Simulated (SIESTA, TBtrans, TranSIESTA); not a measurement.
## K chain with CO on top of one atom (relaxed at zero bias, lead layers held): electron transport

How does K chain with CO on top of one atom (relaxed at zero bias, lead layers held) carry current as the voltage rises? The current runs along the third cell vector; the first and last atoms are layers of the leads.

Calculated with SIESTA 5.4.2, TranSIESTA 5.4.2 and TBtrans 5.4.2; LDA, numerical atomic orbitals (DZP), PseudoDojo norm-conserving files converted to PSML; Green functions with half-infinite leads, in the first sound run; inputs show where later runs differ.

### Step 1. Set-up

The cell holds 11 atoms: 9 K, 1 C and 1 O. Cell: a = 9.000 Å, b = 9.000 Å, c = 36.900 Å, α = 90.0°, β = 90.0°, γ = 90.0°. Regions: left electrode layer, 2 atoms (2 K); scattering region, 7 atoms (5 K, 1 C and 1 O); right electrode layer, 2 atoms (2 K). Vacuum lies along a and b. The structure's axis is c.

### Step 2. Relaxing the channel

The cell was put together by a script, and a conductance hangs on how the channel binds, so the channel relaxes first, in a cell of fixed length. The input lists the atoms that are held; the electrode layers are among them, since they must match the electrode run.

Contents of RELAX.fdf:

```
SystemLabel RELAX
NumberOfAtoms 11
NumberOfSpecies 3
%block ChemicalSpeciesLabel
  1 19 K
  2 6 C
  3 8 O
%endblock ChemicalSpeciesLabel
LatticeConstant 1.0 Ang
%block LatticeVectors
  9.000000 0.000000 0.000000
  0.000000 9.000000 0.000000
  0.000000 0.000000 36.900000
%endblock LatticeVectors
AtomicCoordinatesFormat Ang
%block AtomicCoordinatesAndAtomicSpecies
  4.500000 4.500000 2.050000 1
  4.500000 4.500000 6.150000 1
  4.500000 4.500000 10.250000 1
  4.500000 4.500000 14.350000 1
  4.500000 4.500000 18.450000 1
  6.934300 4.500000 18.450000 2
  8.094300 4.500000 18.450000 3
  4.500000 4.500000 22.550000 1
  4.500000 4.500000 26.650000 1
  4.500000 4.500000 30.750000 1
  4.500000 4.500000 34.850000 1
%endblock AtomicCoordinatesAndAtomicSpecies
XC.Functional LDA
XC.Authors PW92
PAO.BasisSize DZP
PAO.EnergyShift 0.01 Ry
PAO.SplitNorm 0.15
Mesh.Cutoff 300 Ry
ElectronicTemperature 800 K
Spin non-polarized
MaxSCFIterations 100
SCF.MustConverge false
SCF.DM.Tolerance 0.0002
SCF.H.Tolerance 0.002 eV
SCF.Mixer.Method Pulay
SCF.Mixer.Weight 0.1
SCF.Mixer.History 10
WriteMullikenPop 1
%block kgrid.MonkhorstPack
  1 0 0 0.0
  0 1 0 0.0
  0 0 3 0.0
%endblock kgrid.MonkhorstPack
MD.TypeOfRun Broyden
MD.Steps 40
MD.MaxForceTol 0.05 eV/Ang
MD.MaxDispl 0.15 Ang
Geometry.Must.Converge false
WriteForces true
WriteMDXmol true
%block Geometry.Constraints
  atom [1 -- 2]
  atom [10 -- 11]
%endblock Geometry.Constraints
```

Started as:

```bash
$ OMP_NUM_THREADS=1 mpirun -n 4 siesta RELAX.fdf > relax.out
```

The program printed:

```text
[set-up: chosen lines alone; mixer, timer, moment and ruler lines and repeats of a warning are left out throughout]
                           *  WELCOME TO SIESTA  *
reinit: Reading from file RELAX.fdf
reinit: System Label: RELAX
Semicore shell(s) with  8 electrons included in the valence for K
%block PAO.Basis                 # Define Basis set
# WARNING: This information might be incomplete!
K                     4                    # Species label, number of l-shells
 n=3   0   1                         # n, l, Nzeta
   3.490
   1.000
 n=4   0   2                         # n, l, Nzeta
   9.873      7.610
   1.000      1.000
 n=3   1   1                         # n, l, Nzeta
   4.081
   1.000
 n=4   1   1                         # n, l, Nzeta
   9.873
   1.000
C                     2                    # Species label, number of l-shells
 n=2   0   2                         # n, l, Nzeta
   4.511      3.076
   1.000      1.000
 n=2   1   2 P   1                   # n, l, Nzeta, Polarization, NzetaPol
   5.414      3.684
   1.000      1.000
O                     2                    # Species label, number of l-shells
 n=2   0   2                         # n, l, Nzeta
   3.554      2.318
   1.000      1.000
 n=2   1   2 P   1                   # n, l, Nzeta, Polarization, NzetaPol
   4.291      2.782
   1.000      1.000
%endblock PAO.Basis
siesta: System type = bulk
initatomlists: Number of atoms, orbitals, and projectors:     11   107   183
redata: Spin configuration                          = none
redata: Mesh Cutoff                                 =   300.0000 Ry
redata: Max. number of SCF Iter                     =      100
Total number of electrons:    91.000000
siesta: k-grid: Number of k-points = 2
  [ 1 -- 2 ]
  [ 10 -- 11 ]
                        Begin Broyden opt. move =      0
Attempting to read DM from file... Failed...
InitMesh: MESH = 96 x 96 x 400 = 3686400
InitMesh: Mesh cutoff (required, used) =   300.000   314.456 Ry
[...]
iscf     Eharris(eV)        E_KS(eV)     FreeEng(eV)     dDmax    Ef(eV) dHmax(eV)
   scf:    1    -7828.203615    -7889.791407    -7890.060152  0.881041 -2.523465 34.642405
   scf:    2    -7805.340323    -7897.014434    -7897.120244  1.121005 -2.156763 21.070029
   scf:    3    -7931.118890    -7922.868966    -7922.986583  0.642219 -2.229055  7.760938
   scf:    4    -7924.727813    -7923.916064    -7924.036440  0.058086 -2.255205  5.482009
   scf:    5    -7924.928659    -7924.534699    -7924.661713  0.075076 -2.297558  2.786395
   scf:    6    -7836.095113    -7896.248839    -7896.524808  1.040601 -2.626835 31.193503
   scf:    7    -7919.432527    -7924.497399    -7924.625322  1.031887 -2.368634  3.580888
   scf:    8    -7924.825899    -7924.792755    -7924.932998  0.105363 -2.391200  0.326308
   scf:    9    -7924.636444    -7924.741817    -7924.878458  0.034894 -2.376923  1.467878
   scf:   10    -7924.703743    -7924.725713    -7924.859002  0.022701 -2.374256  1.762350
   scf:   11    -7924.462803    -7924.609763    -7924.740695  0.021299 -2.359855  2.683525
   scf:   12    -7924.864074    -7924.769094    -7924.905931  0.049578 -2.368916  1.158021
[... 317 or more further cycles, with the geometry moves between them ...]
   scf:   12    -7925.070586    -7925.070692    -7925.206938  0.000792 -2.373487  0.002000
   scf:   13    -7925.070669    -7925.070681    -7925.206938  0.000083 -2.373511  0.000216
SCF Convergence by DM+H criterion
max |DM_out - DM_in|         :     0.0000826893
max |H_out - H_in|      (eV) :     0.0002157016
SCF cycle converged after 13 iterations
[...]
siesta: E_KS(eV) =            -7925.0707
[...]
Max    0.290647    constrained
[...]
Begin Broyden opt. move =     26
[...]
InitMesh: MESH = 96 x 96 x 400 = 3686400
InitMesh: Mesh cutoff (required, used) =   300.000   314.456 Ry
[...]
iscf     Eharris(eV)        E_KS(eV)     FreeEng(eV)     dDmax    Ef(eV) dHmax(eV)
   scf:    1    -7925.005458    -7925.043147    -7925.182665  0.028880 -2.378944  0.860130
   scf:    2    -7901.615122    -7917.380465    -7917.505280  0.257086 -2.286401 10.771096
   scf:    3    -7925.434320    -7925.070631    -7925.207094  0.254129 -2.372800  0.047788
   scf:    4    -7925.070546    -7925.070610    -7925.207197  0.001271 -2.373230  0.015857
   scf:    5    -7925.070486    -7925.070561    -7925.207215  0.000821 -2.373680  0.016204
   scf:    6    -7925.070703    -7925.070637    -7925.207222  0.000608 -2.373725  0.006182
   scf:    7    -7925.070549    -7925.070595    -7925.207223  0.000363 -2.374134  0.006556
   scf:    8    -7925.070684    -7925.070641    -7925.207224  0.000353 -2.374055  0.002642
   scf:    9    -7925.070649    -7925.070645    -7925.207224  0.000035 -2.374068  0.002966
   scf:   10    -7925.070619    -7925.070632    -7925.207224  0.000104 -2.374100  0.000182
SCF Convergence by DM+H criterion
max |DM_out - DM_in|         :     0.0001039369
max |H_out - H_in|      (eV) :     0.0001819706
SCF cycle converged after 10 iterations
[...]
siesta: E_KS(eV) =            -7925.0706
[...]
Max    0.034785    constrained
[...]
outcoor: Relaxed atomic coordinates (Ang):
[...]
siesta: Final energy (eV):
siesta:  Band Struct. =   -1773.534765
siesta:       Kinetic =    2906.335316
siesta:       Hartree =    4823.235378
siesta:         Edftu =       0.000000
siesta:       Eso     =       0.000000
siesta:    Ext. field =       0.000000
siesta:         Exch. =   -1495.200448
siesta:         Corr. =    -176.139733
siesta:     Bulk bias =       0.000000
siesta:   Exch.-corr. =   -1671.340181
siesta:  Ion-electron =  -12725.054939
siesta:       Ion-ion =   -1258.246205
siesta:       Ekinion =       0.000000
siesta: D3 dispersion =       0.000000
siesta:         Total =   -7925.070632
siesta:         Fermi =      -2.374100
[...]
WARNING: BASIS_ENTHALPY and BASIS_HARRIS_ENTHALPY files are deprecated. They will be removed in future releases.
[...]
Mulliken Atomic Populations:
Atom #   charge [q] valence [e]  Species
     1     0.005343    8.994657  K
     2    -0.012043    9.012043  K
     3     0.012081    8.987919  K
     4    -0.073389    9.073389  K
     5     0.135120    8.864880  K
     6    -0.261861    4.261861  C
     7     0.262755    5.737245  O
     8    -0.073389    9.073389  K
     9     0.012082    8.987918  K
    10    -0.012043    9.012043  K
    11     0.005343    8.994657  K
--------------------
 Total    -0.000000
[...]
Job completed
Job completed
```

The job ended after 3.5 min (4 MPI ranks of Arm Neoverse V2, shared host; peak memory 1.4 GiB).

Relaxation path (22 of 26):

| step | energy less that of the first step (eV) |
| --- | --- |
| 1 | 0.0000 |
| 2 | -0.0370 |
| 3 | -0.0960 |
| 5 | -0.2620 |
| 6 | -0.2712 |
| 7 | -0.2710 |
| 8 | -0.2695 |
| 9 | -0.2683 |
| 11 | -0.2711 |
| 12 | -0.2707 |
| 13 | -0.2616 |
| 14 | -0.2478 |
| 15 | -0.2603 |
| 16 | -0.2726 |
| 18 | -0.2731 |
| 19 | -0.2731 |
| 20 | -0.2730 |
| 21 | -0.2737 |
| 22 | -0.2708 |
| 24 | -0.2717 |
| 25 | -0.2738 |
| 26 | -0.2739 |

The atoms that moved most (Å):

| atom | dx | dy | dz | length |
| --- | --- | --- | --- | --- |
| K5 | -0.294 | 0.000 | 0.000 | 0.294 |
| C6 | 0.127 | 0.000 | 0.000 | 0.127 |
| O7 | 0.123 | 0.000 | 0.000 | 0.123 |
| K8 | 0.021 | 0.000 | -0.007 | 0.022 |
| K4 | 0.021 | 0.000 | 0.007 | 0.022 |
| K9 | 0.003 | 0.000 | -0.004 | 0.005 |
| K3 | 0.003 | 0.000 | 0.004 | 0.005 |

The relaxed structure:

```xyz
11
Lattice="9.0000 0.0000 0.0000 0.0000 9.0000 0.0000 0.0000 0.0000 36.9000" Properties=species:S:1:pos:R:3
K     4.5000    4.5000    2.0500
K     4.5000    4.5000    6.1500
K     4.5032    4.5000   10.2540
K     4.5213    4.5000   14.3568
K     4.2059    4.5000   18.4500
C     7.0616    4.5000   18.4500
O     8.2168    4.5000   18.4500
K     4.5213    4.5000   22.5432
K     4.5032    4.5000   26.6460
K     4.5000    4.5000   30.7500
K     4.5000    4.5000   34.8500
```

Numbers from this step:

* free energy: -7925.2072 eV
* Fermi energy: -2.374 eV
* orbitals: 107
* largest force component on a free atom: 0.03479 eV/Å
* geometry steps: 27

The path lists 26 of the run's 27 geometries; the energy of the last one is missing from the table. From the first geometry to the last the energy changes by -0.274 eV.

### Step 3. The electrode

This step: LDA, numerical atomic orbitals (DZP), PseudoDojo norm-conserving files converted to PSML; periodic bulk run (SIESTA 5.4.2).

System of this step: principal layer of the lead. The cell holds 2 atoms: 2 K. Cell: a = 9.000 Å, b = 9.000 Å, c = 8.200 Å, α = 90.0°, β = 90.0°, γ = 90.0°. Vacuum lies along a and b. The structure's axis is c.

The half-infinite leads enter through self-energies, which come from the Hamiltonian of one bulk principal layer. This run also gives the lead's Fermi level, to which the junction is matched.

Contents of ELEC.fdf:

```
SystemLabel ELEC
NumberOfAtoms 2
NumberOfSpecies 3
%block ChemicalSpeciesLabel
  1 19 K
  2 6 C
  3 8 O
%endblock ChemicalSpeciesLabel
LatticeConstant 1.0 Ang
%block LatticeVectors
  9.000000 0.000000 0.000000
  0.000000 9.000000 0.000000
  0.000000 0.000000 8.200000
%endblock LatticeVectors
AtomicCoordinatesFormat Ang
%block AtomicCoordinatesAndAtomicSpecies
  4.500000 4.500000 2.050000 1
  4.500000 4.500000 6.150000 1
%endblock AtomicCoordinatesAndAtomicSpecies
XC.Functional LDA
XC.Authors PW92
PAO.BasisSize DZP
PAO.EnergyShift 0.01 Ry
PAO.SplitNorm 0.15
Mesh.Cutoff 300 Ry
ElectronicTemperature 300 K
Spin non-polarized
MaxSCFIterations 200
SCF.MustConverge true
SCF.DM.Tolerance 0.0001
SCF.H.Tolerance 0.001 eV
SCF.Mixer.Method Pulay
SCF.Mixer.Weight 0.1
SCF.Mixer.History 10
WriteMullikenPop 1
%block kgrid.MonkhorstPack
  1 0 0 0.0
  0 1 0 0.0
  0 0 38 0.0
%endblock kgrid.MonkhorstPack
Diag.ParallelOverK true
TS.HS.Save true
TS.DE.Save true
```

Started as:

```bash
$ OMP_NUM_THREADS=1 mpirun -n 4 siesta ELEC.fdf > main.lead.out
```

The program printed:

```text
[set-up: chosen lines alone; mixer, timer, moment and ruler lines and repeats of a warning are left out throughout]
                           *  WELCOME TO SIESTA  *
reinit: Reading from file ELEC.fdf
reinit: System Label: ELEC
Semicore shell(s) with  8 electrons included in the valence for K
%block PAO.Basis                 # Define Basis set
# WARNING: This information might be incomplete!
K                     4                    # Species label, number of l-shells
 n=3   0   1                         # n, l, Nzeta
   3.490
   1.000
 n=4   0   2                         # n, l, Nzeta
   9.873      7.610
   1.000      1.000
 n=3   1   1                         # n, l, Nzeta
   4.081
   1.000
 n=4   1   1                         # n, l, Nzeta
   9.873
   1.000
C                     2                    # Species label, number of l-shells
 n=2   0   2                         # n, l, Nzeta
   4.511      3.076
   1.000      1.000
 n=2   1   2 P   1                   # n, l, Nzeta, Polarization, NzetaPol
   5.414      3.684
   1.000      1.000
O                     2                    # Species label, number of l-shells
 n=2   0   2                         # n, l, Nzeta
   3.554      2.318
   1.000      1.000
 n=2   1   2 P   1                   # n, l, Nzeta, Polarization, NzetaPol
   4.291      2.782
   1.000      1.000
%endblock PAO.Basis
siesta: System type = bulk
initatomlists: Number of atoms, orbitals, and projectors:      2    18    36
redata: Spin configuration                          = none
redata: Mesh Cutoff                                 =   300.0000 Ry
redata: Max. number of SCF Iter                     =      200
Total number of electrons:    18.000000
siesta: k-grid: Number of k-points = 20
Attempting to read DM from file... Failed...
InitMesh: MESH = 96 x 96 x 90 = 829440
InitMesh: Mesh cutoff (required, used) =   300.000   314.456 Ry
[...]
iscf     Eharris(eV)        E_KS(eV)     FreeEng(eV)     dDmax    Ef(eV) dHmax(eV)
   scf:    1    -1626.772840    -1625.577251    -1625.580702  0.753532 -2.253045  1.763139
   scf:    2    -1625.606254    -1625.591861    -1625.595315  0.012120 -2.273415  1.531267
   scf:    3    -1625.672470    -1625.636202    -1625.639674  0.075385 -2.403975  0.036271
   scf:    4    -1625.635572    -1625.635968    -1625.639443  0.009457 -2.399470  0.158788
   scf:    5    -1625.636622    -1625.636328    -1625.639802  0.007534 -2.377367  0.003350
   scf:    6    -1625.636328    -1625.636328    -1625.639802  0.000206 -2.376667  0.001900
mix: Pulay -- inversion failed, > SVD [rank/size] 3 / 5
   scf:    7    -1625.636328    -1625.636328    -1625.639802  0.000088 -2.376944  0.000030
SCF Convergence by DM+H criterion
max |DM_out - DM_in|         :     0.0000884192
max |H_out - H_in|      (eV) :     0.0000302066
SCF cycle converged after 7 iterations
[...]
siesta: E_KS(eV) =            -1625.6363
[...]
Max    0.000000    constrained
[...]
siesta: Final energy (eV):
siesta:  Band Struct. =    -361.879181
siesta:       Kinetic =     557.408982
siesta:       Hartree =     897.727166
siesta:         Edftu =       0.000000
siesta:       Eso     =       0.000000
siesta:    Ext. field =       0.000000
siesta:         Exch. =    -299.598934
siesta:         Corr. =     -35.170710
siesta:     Bulk bias =       0.000000
siesta:   Exch.-corr. =    -334.769644
siesta:  Ion-electron =   -2399.680153
siesta:       Ion-ion =    -346.322679
siesta:       Ekinion =       0.000000
siesta: D3 dispersion =       0.000000
siesta:         Total =   -1625.636328
siesta:         Fermi =      -2.376944
[...]
WARNING: BASIS_ENTHALPY and BASIS_HARRIS_ENTHALPY files are deprecated. They will be removed in future releases.
[...]
Mulliken Atomic Populations:
Atom #   charge [q] valence [e]  Species
     1     0.000000    9.000000  K
     2    -0.000000    9.000000  K
--------------------
 Total     0.000000
[...]
Job completed
Job completed
```

It took 2.4 s on 4 MPI ranks; peak memory 0.82 GiB.

Numbers from this step:

```yaml
free_energy: -1625.6398 eV
fermi_energy: -2.377 eV
orbitals: 18
largest_coupling_past_the_next_principal_layer: 0 eV
```

SIESTA lists orbital radii in bohr. The longest on the lead's atoms, 9.87 bohr, is 5.22 Å, so two such orbitals overlap up to 10.45 Å; the nearest atoms of layers two apart are 12.30 Å apart. The projectors of the pseudopotentials let the Hamiltonian reach a little farther than the overlap.

The open system couples each principal layer to its neighbours alone. The stored Hamiltonian has no element past the next layer.

(Part 1 of 4 ends here.)

[Logs are printed without paths, hosts, clocks, repeated set-up lines and the standing remarks that a program may print on its own settings, such as how far it seeks lower states.]

[Hosts, paths, dates, database ids (printed as entryN), source tags and the programs' standing remarks are cut or masked in the printed files.]

[The hand estimate by Mott's formula is printed only where it lies within 25 % of the full integral.]
